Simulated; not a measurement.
# Offsets and T(E) for GeI2/CdI2, part 2 of 2

Wanted: offsets, T(E) and decay with thickness for GeI2/CdI2. The lead is GeI2 1T layers and the layer set into it CdI2 1T layers, on a common net of side 4.25 Å (+0.0 % and -0.7 % against typed lattice constants near PBE's). Layer spacings come from each crystal relaxed along the normal on that net, and the joins take the mean spacing. The first steps treat the bulk crystals alone.

PBE+D3(BJ) DFT, plane waves, PAW files (the session's first sound run).

So far, slowest decay in the lead, at its filling level (Å⁻¹): step 6 (T(E) of the stack, stack GeI2 12 / CdI2 3, barrier …) 0.312.

## Step 7: Transmission through the layer, stack GeI2 12 / CdI2 6, barrier thickness 13.62 Å

System of this step: GeI2 (12) / CdI2 (6). The cell holds 18 atoms: 12 I, 4 Ge and 2 Cd. Its edges and angles: a = 4.250 Å, b = 4.250 Å, c = 40.845 Å, α = 90.0°, β = 90.0°, γ = 120.0°. Regions: 0: GeI2, 12 atoms (8 I and 4 Ge); 1: CdI2, 6 atoms (4 I and 2 Cd). The structure's axis is c.

A thicker layer on the same net, with the same lead.

The input, input.yaml:

```yaml
crystal:
  lattice:
    - [4.25, 0.0, 0.0]
    - [-2.125, 3.6806079661, 0.0]
    - [0.0, 0.0, 40.8450626912]
  atoms:
    - { symbol: I, position: [0.3333333333, 0.6666666667, 0.0] }
    - { symbol: Ge, position: [0.0, 0.0, 0.0425636633] }
    - { symbol: I, position: [0.6666666667, 0.3333333333, 0.0851273266] }
    - { symbol: I, position: [0.3333333333, 0.6666666667, 0.1665102265] }
    - { symbol: Ge, position: [0.0, 0.0, 0.2090738899] }
    - { symbol: I, position: [0.6666666667, 0.3333333333, 0.2516375532] }
    - { symbol: I, position: [0.3333333333, 0.6666666667, 0.3330204531] }
    - { symbol: Ge, position: [0.0, 0.0, 0.3755841164] }
    - { symbol: I, position: [0.6666666667, 0.3333333333, 0.4181477797] }
    - { symbol: I, position: [0.3333333333, 0.6666666667, 0.4995306796] }
    - { symbol: Ge, position: [0.0, 0.0, 0.5420943429] }
    - { symbol: I, position: [0.6666666667, 0.3333333333, 0.5846580062] }
    - { symbol: I, position: [0.3333333333, 0.6666666667, 0.6665634073] }
    - { symbol: Cd, position: [0.0, 0.0, 0.7088392296] }
    - { symbol: I, position: [0.6666666667, 0.3333333333, 0.751115052] }
    - { symbol: I, position: [0.3333333333, 0.6666666667, 0.8335429542] }
    - { symbol: Cd, position: [0.0, 0.0, 0.8758187766] }
    - { symbol: I, position: [0.6666666667, 0.3333333333, 0.918094599] }
kpoints:
  mp_grid: { grid: [8, 8, 1] }
scf:
  occupations: { method: fixed }
  max_iter: 120
hamiltonian:
  xc: pbe
output:
  eigenvalues: true
  dos: { projected: true, e_range: [-5, 7], de: 0.05 }
  transmission:
    leads: [[4, 7]]
    kpoints: [[0.0, 0.0], [0.0, 0.1693]]
    e_range: [-1.5, 3.9]
    de: 0.07
  write_potential: true
  write_density: true
  volumetric_format: npy
  elf: true
checkpoint:
  write: b6.run
  compress: false
  write_wavefunctions: false
```

On the command line:

```
$ dft run input.yaml --threads 4 --pin off --max-ram 10240MiB --backend cpu --events-out ev --progress --plain --runs-dir out
```

It took 35 s on 4 threads of Arm Neoverse V2, shared host; peak memory 2.6 GiB.

Numbers from this step:

```
free energy       : -123851.1723 eV
Fermi energy      : 6.078 eV
gap on the k-mesh : 1.886 eV
```

One spin. Transmission, mean over the listed wavevectors against energy, zero at the highest filled level on the SCF mesh:

energy (eV), transmission, mean over the listed wavevectors and a bar:
```
    -1.50      0.883 ##############################
    -1.36      0.652 ######################
    -1.22      0.401 ##############
    -1.08      0.414 ##############
    -0.94      0.533 ##################
    -0.80      0.881 ##############################
    -0.66      0.414 ##############
    -0.45      0.176 ######
    -0.31      0.085 ###
    -0.17      0.034 #
    -0.03      0.006 
     0.11      0.000 
     0.25      0.000 
     0.39      0.000 
     0.53      0.000 
     0.67      0.000 
     0.81      0.000 
     0.95      0.000 
     1.09      0.000 
     1.30      0.000 
     1.44      0.000 
     1.58      0.000 
     1.72      0.000 
     1.86      0.000 
     1.93      0.427 ###############
     2.00      0.241 ########
     2.14      0.068 ##
     2.28      0.000 
     2.42      0.011 
     2.56      0.014 
     2.70      0.013 
     2.84      0.000 
     3.05      0.004 
     3.19      0.003 
     3.33      0.001 
     3.47      0.000 
     3.61      0.000 
     3.75      0.000 
     3.89      0.000
```

Projected DOS an atom over height of the atomic layer and energy from the Fermi level. Layers: I Ge I I Ge I I Ge I I Ge I I Cd I I Cd I; projections on atoms miss part of the total, and the computed bands can run out at the top of the range; a column is the mean of 2 neighbouring layers, the last of those left over.

Ten even steps from '0' (0.00 states/eV) to '9' (2.69 states/eV), each cell a mean:
```
000000000
000000000
000000000
000000000
000000000
212212000
726627000
515515101
101101212
000000000
000000000
000000000
000000000
343343121
363363595
474474252
242242363
444444242
232232131
222222111
000000333
000000000
```
Columns: height of the atomic layer (Å) from 0.87 to 36.6 (not evenly spaced); rows upwards: energy from the Fermi level (eV) from -4.97 to 6.92.

Electrostatic potential energy in the ca plane at fractional y = 0.000, with atoms of Ge and Cd within 0.2 Å of it. With pseudopotentials it is smooth inside the atoms' cores, unlike the true potential.

Values in eV, 6 rows by 16 columns, each cell a mean:
```
 10  -7 -21   4  11  12  11   8 -13 -15   7  11  12  11   5 -17
  9   6   2   8  10  11  10   9   4   3   8  10  11  10   8   2
  5   8  10   7   7  11   9   6   9   9   6   8  11   7   6   9
  6   8   9   7   8  11   9   6   9   9   7   9  11   8   7   9
 10   3  -4   7  10  11  11   9   0  -1   8  11  11  10   8  -3
 10 -10 -23   2  11  12  11   8 -15 -18   7  11  12  11   4 -20
```
Columns run along c (16.0 Å, from fractional 0.49 to 0.88 of the cell; values clipped at the 3rd and 97th percentile), rows up along a (4.3 Å). Atoms in or near the plane, at fractional coordinates: Ge at (0.54, 0.00), Cd at (0.71, 0.00), Cd at (0.88, 0.00).

ELF in the ca plane at fractional y = 0.000, with atoms of Ge and Cd within 0.2 Å of it. It is the smooth field of the valence electrons, not physical close to the nuclei.

Values, 6 rows by 16 columns, each cell a mean:
```
0.24 0.28 0.34 0.14 0.04 0.01 0.07 0.30 0.24 0.36 0.10 0.03 0.02 0.08 0.34 0.22
0.41 0.33 0.33 0.46 0.29 0.09 0.46 0.38 0.33 0.34 0.48 0.22 0.15 0.48 0.36 0.34
0.68 0.20 0.36 0.72 0.52 0.18 0.72 0.63 0.14 0.46 0.73 0.41 0.29 0.73 0.55 0.12
0.64 0.21 0.33 0.70 0.49 0.17 0.70 0.58 0.16 0.42 0.71 0.38 0.26 0.71 0.51 0.15
0.33 0.38 0.36 0.34 0.20 0.06 0.32 0.33 0.38 0.35 0.34 0.14 0.10 0.34 0.33 0.38
0.25 0.22 0.31 0.13 0.02 0.01 0.04 0.31 0.16 0.35 0.08 0.01 0.01 0.05 0.35 0.14
```
Columns run along c (16.0 Å, from fractional 0.00 to 0.39 of the cell), rows up along a (4.3 Å). Atoms in or near the plane, at fractional coordinates: Ge at (0.04, 0.00), Ge at (0.21, 0.00), Ge at (0.38, 0.00).

Valence density in the ca plane at fractional y = 0.000, with atoms of Ge and Cd within 0.2 Å of it. It is the smooth field of the valence electrons, not physical close to the nuclei.

Values in e/Å³, 6 rows by 16 columns, each cell a mean:
```
 0  1  7  0  0  0  0  0  5  6  0  0  0  0  0  7
 0  0  0  0  0  0  0  0  0  0  0  0  0  0  0  0
 0  0  0  0  0  0  0  0  0  0  0  0  0  0  0  0
 0  0  0  0  0  0  0  0  0  0  0  0  0  0  0  0
 0  0  0  0  0  0  0  0  1  1  0  0  0  0  0  1
 0  2 14  0  0  0  0  0  7  9  0  0  0  0  0 11
```
Columns run along c (16.0 Å, from fractional 0.49 to 0.88 of the cell), rows up along a (4.3 Å). Atoms in or near the plane, at fractional coordinates: Ge at (0.54, 0.00), Cd at (0.71, 0.00), Cd at (0.88, 0.00).

At the listed wavevectors the lead's channels close after -0.03 eV and open again at +1.93 eV (grid energies). At +2.13 eV, 0.2 eV over the upper of these grid energies, the mean transmission is 0.078, and at -0.23 eV it is 0.052. In the worse lead the potential repeats within 4 meV, which the program lets pass.

## Step 8: Band offsets

This step: Band offsets by the line-up of averaged potentials, PBE DFT, plane waves, PAW files.

The middles of both crystals in the thickest stack are taken as bulk-like. The averaged potential there ties each bulk run's band edges to one scale.

The input, align.yaml:

```yaml
offset:
  left: { bulk: { run: GeI2.run }, window: [7.375, 16.45], period: 6.8011 }
  right: { bulk: { run: CdI2.run }, window: [28.92, 35.741], period: 6.8203 }
  interface: { run: b6.run, axis: 3 }
```

On the command line:

```
$ dft align-bands align.yaml -- --threads 4 --pin off
```

Run time: 0.07 s. Hardware: 4 threads.

This step gave:

| Item | Value |
| --- | --- |
| valence-band offset | -0.4839 eV |
| conduction-band offset | -0.08019 eV |
| line-up of the mean potentials | 0.03027 eV |
| climb of the potential across the left window | -4.99e-7 eV |
| climb of the potential across the right window | 2.00e-4 eV |

The valence offset is -0.48 eV. Inside the windows the averaged potential varies by 0.002 eV at most, within the program's limit of 0.03 eV. By hand: the valence edge lies -0.029 eV from the mean potential in the first crystal and -0.543 eV in the second, and the means differ by +0.030 eV across the join, so the offset is (-0.543) − (-0.029) + (+0.030) = -0.484 eV.

## Step 9: The alignment as a diagram

This step: Band alignment, PBE DFT, plane waves, PAW files.

No new run: the edges on one scale.

The band alignment (eV, zero at the valence edge of the left side):

```csv
,conduction bottom,valence top
GeI2 (PBE),1.89,0.00
CdI2 (PBE),1.81,-0.48
```

## Step 10: Relaxing the interfaces

This step: PBE+D3(BJ) DFT, plane waves, PAW files.

The stack is relaxed at a fixed cell, since the spacings at the joins were only estimated. The total length stays as laid. The atoms in the middle of the lead are held.

Edit input.yaml of step 7 so:

```diff
@@ -31,17 +31,8 @@
   xc: pbe
+  dispersion: d3bj
+relax:
+  f_tol: 0.03
+  max_steps: 40
+  constraints: [{ sites: [3, 4, 5, 6, 7, 8] }]
 output:
-  eigenvalues: true
-  dos: { projected: true, e_range: [-5, 7], de: 0.05 }
-  transmission:
-    leads: [[4, 7]]
-    kpoints: [[0.0, 0.0], [0.0, 0.1693]]
-    e_range: [-1.5, 3.9]
-    de: 0.07
-  write_potential: true
-  write_density: true
-  volumetric_format: npy
-  elf: true
-checkpoint:
-  write: b6.run
-  compress: false
-  write_wavefunctions: false
+  forces: true
```

On the command line:

```
$ dft run input.yaml --threads 4 --pin off --max-ram 10240MiB --backend cpu --events-out ev --progress --plain --runs-dir out
```

The job ended after 20 s (4 threads; peak memory 2.6 GiB).

Hardly anything moved in the relaxation; the energy changed by under 0.2 meV an atom.

Numbers from this step:

| Property | Result |
| --- | --- |
| free energy | -123856.7920 eV |

The largest force component on a free atom ends at 0.0051 eV/Å.

## Step 11: T(E) with relaxed joins, stack GeI2 12 / CdI2 6, barrier thickness 13.62 Å

This step: PBE DFT, plane waves, PAW files; ballistic transmission by layer matching, the first crystal as both leads.

T(E) again on the relaxed positions.

Edit input.yaml of step 10 so:

```diff
@@ -31,8 +31,16 @@
   xc: pbe
-  dispersion: d3bj
-relax:
-  f_tol: 0.03
-  max_steps: 40
-  constraints: [{ sites: [3, 4, 5, 6, 7, 8] }]
 output:
-  forces: true
+  eigenvalues: true
+  dos: null
+  transmission:
+    leads: [[4, 7]]
+    kpoints: [[0.0, 0.0], [0.0, 0.1693]]
+    e_range: [-1.5, 3.9]
+    de: 0.07
+  write_potential: true
+  write_density: true
+  volumetric_format: npy
+checkpoint:
+  write: relaxed.run
+  compress: false
+  write_wavefunctions: false
```

It took 32 s on 4 threads; peak memory 2.6 GiB; 2.1 min of CPU time.

This step gave:

```
free energy : -123851.1723 eV
```

One spin. The transmission, mean over the listed wavevectors by energy, zero at the highest filled level on the SCF mesh:

```csv
energy (eV),"transmission, mean over the listed wavevectors"
-1.50,0.883
-1.36,0.652
-1.22,0.401
-1.08,0.414
-0.94,0.533
-0.80,0.881
-0.66,0.414
-0.45,0.176
-0.31,0.0846
-0.17,0.0341
-0.03,0.00566
0.11,0
0.25,0
0.39,0
0.53,0
0.67,0
0.81,0
0.95,0
1.09,0
1.30,0
1.44,0
1.58,0
1.72,0
1.86,0
1.93,0.427
2.00,0.241
2.14,0.0677
2.28,2.3e-4
2.42,0.0111
2.56,0.0144
2.70,0.0131
2.84,6.3e-9
3.05,0.00425
3.19,0.00286
3.33,6.6e-4
3.47,0
3.61,0
3.75,0
3.89,0
```

At the listed wavevectors the lead's channels close after -0.03 eV and open again at +1.93 eV (grid energies). At +2.13 eV, 0.2 eV over the upper of these grid energies, the mean transmission is 0.078, and at -0.23 eV it is 0.052. In the worse lead the potential repeats within 4 meV, which the program lets pass.

## Step 12: Band offsets on the relaxed joins

This step: Band offsets by the line-up of averaged potentials, PBE DFT, plane waves, PAW files.

The spacings at the joins set the interface dipole, so the alignment is repeated on the relaxed stack.

The input, align.yaml:

```yaml
offset:
  left: { bulk: { run: GeI2.run }, window: [7.375, 16.45], period: 6.8011 }
  right: { bulk: { run: CdI2.run }, window: [28.92, 35.741], period: 6.8203 }
  interface: { run: relaxed.run, axis: 3 }
```

On the command line:

```
$ dft align-bands align.yaml -- --threads 4 --pin off
```

Run time: 0.07 s. Hardware: 4 threads.

The valence offset is -0.48 eV. Inside the windows the averaged potential varies by 0.002 eV at most, within the program's limit of 0.03 eV. By hand: the valence edge lies -0.029 eV from the mean potential in the first crystal and -0.543 eV in the second, and the means differ by +0.030 eV across the join, so the offset is (-0.543) − (-0.029) + (+0.030) = -0.484 eV.

## Step 13: A check of the settings

This step: PBE DFT, plane waves, PAW files; ballistic transmission by layer matching, the first crystal as both leads; changed: output.transmission.temperature = 77.0, output.transmission.e_range = [-0.1, 0.1], output.transmission.de = 0.05.

System of this step: GeI2 (12) / CdI2 (3). The cell holds 15 atoms: 10 I, 4 Ge and 1 Cd. Cell: a = 4.250 Å, b = 4.250 Å, c = 34.025 Å, α = 90.0°, β = 90.0°, γ = 120.0°. Regions: 0: GeI2, 12 atoms (8 I and 4 Ge); 1: CdI2, 3 atoms (2 I and 1 Cd). The structure's axis is c.

This run repeats an earlier one, its twin (the barrier run, GeI2 12 / CdI2 3), with three settings changed (output.transmission.e_range, output.transmission.de, output.transmission.temperature; files written aside). It is meant to test what the energy window and step decide and how the leads' temperature enters. Where the input is shown as a difference, that is against the step before, not the twin.

The input, input.yaml:

```yaml
crystal:
  lattice:
    - [4.25, 0.0, 0.0]
    - [-2.125, 3.6806079661, 0.0]
    - [0.0, 0.0, 34.0247726282]
  atoms:
    - { symbol: I, position: [0.3333333333, 0.6666666667, 0.0] }
    - { symbol: Ge, position: [0.0, 0.0, 0.0510955801] }
    - { symbol: I, position: [0.6666666667, 0.3333333333, 0.1021911603] }
    - { symbol: I, position: [0.3333333333, 0.6666666667, 0.1998873208] }
    - { symbol: Ge, position: [0.0, 0.0, 0.2509829009] }
    - { symbol: I, position: [0.6666666667, 0.3333333333, 0.3020784811] }
    - { symbol: I, position: [0.3333333333, 0.6666666667, 0.3997746416] }
    - { symbol: Ge, position: [0.0, 0.0, 0.4508702217] }
    - { symbol: I, position: [0.6666666667, 0.3333333333, 0.5019658019] }
    - { symbol: I, position: [0.3333333333, 0.6666666667, 0.5996619624] }
    - { symbol: Ge, position: [0.0, 0.0, 0.6507575425] }
    - { symbol: I, position: [0.6666666667, 0.3333333333, 0.7018531227] }
    - { symbol: I, position: [0.3333333333, 0.6666666667, 0.80017652] }
    - { symbol: Cd, position: [0.0, 0.0, 0.8509265613] }
    - { symbol: I, position: [0.6666666667, 0.3333333333, 0.9016766026] }
kpoints:
  mp_grid: { grid: [8, 8, 1] }
scf:
  occupations: { method: fixed }
  max_iter: 120
hamiltonian:
  xc: pbe
output:
  eigenvalues: true
  transmission:
    leads: [[4, 7]]
    kpoints: [[0.0, 0.0], [0.0, 0.1693]]
    e_range: [-0.1, 0.1]
    de: 0.05
    temperature: 77.0
  write_potential: true
  write_density: true
  volumetric_format: npy
```

On the command line:

```
$ dft run input.yaml --threads 4 --pin off --max-ram 10240MiB --backend cpu --events-out ev --progress --plain --runs-dir out
```

Run time: 16 s. Hardware: 4 threads; peak memory 1.9 GiB; 62 s of CPU time.

Numbers from this step:

| Quantity | Value |
| --- | --- |
| free energy | -100569.1827 eV |
| Fermi energy | 5.942 eV |
| gap on the k-mesh | 1.927 eV |

One spin. Table of transmission, mean over the listed wavevectors by energy, zero at the highest filled level on the SCF mesh:

```csv
energy (eV),"transmission, mean over the listed wavevectors"
-0.1000,0.126
-0.0500,0.0738
0.0000,0.0147
0.0500,0
0.1000,0
```

At the highest filled level on the SCF mesh the transmission is 0.0147.

## Step 14: Results

* valence-band offset (barrier less lead): -0.484 eV
* conduction-band offset (barrier less lead): -0.0802 eV
* valence-band offset, relaxed joins: -0.484 eV
* conduction-band offset, relaxed joins: -0.0802 eV

On joins as laid the valence offset is -0.48 eV and the conduction offset -0.08 eV. The gaps are staggered (type II): the layer blocks holes and collects electrons. Relaxing the joins leaves the cell's gap unchanged within 5 meV. The offsets join the lowest edges, whatever their valley, so carriers of one wavevector can meet a higher barrier. On relaxed joins the offsets are -0.48 and -0.08 eV, of the same type. A semilocal functional narrows gaps, and that error enters the offsets. The transmission is the mean over the listed wavevectors alone, without spin-orbit coupling.

[Logs are printed without paths, hosts, clocks, repeated set-up lines and the standing remarks that a program may print on its own settings, such as how far it seeks lower states.]

[Hosts, paths, dates, database ids (printed as entryN), source tags and the programs' standing remarks are cut or masked in the printed files.]
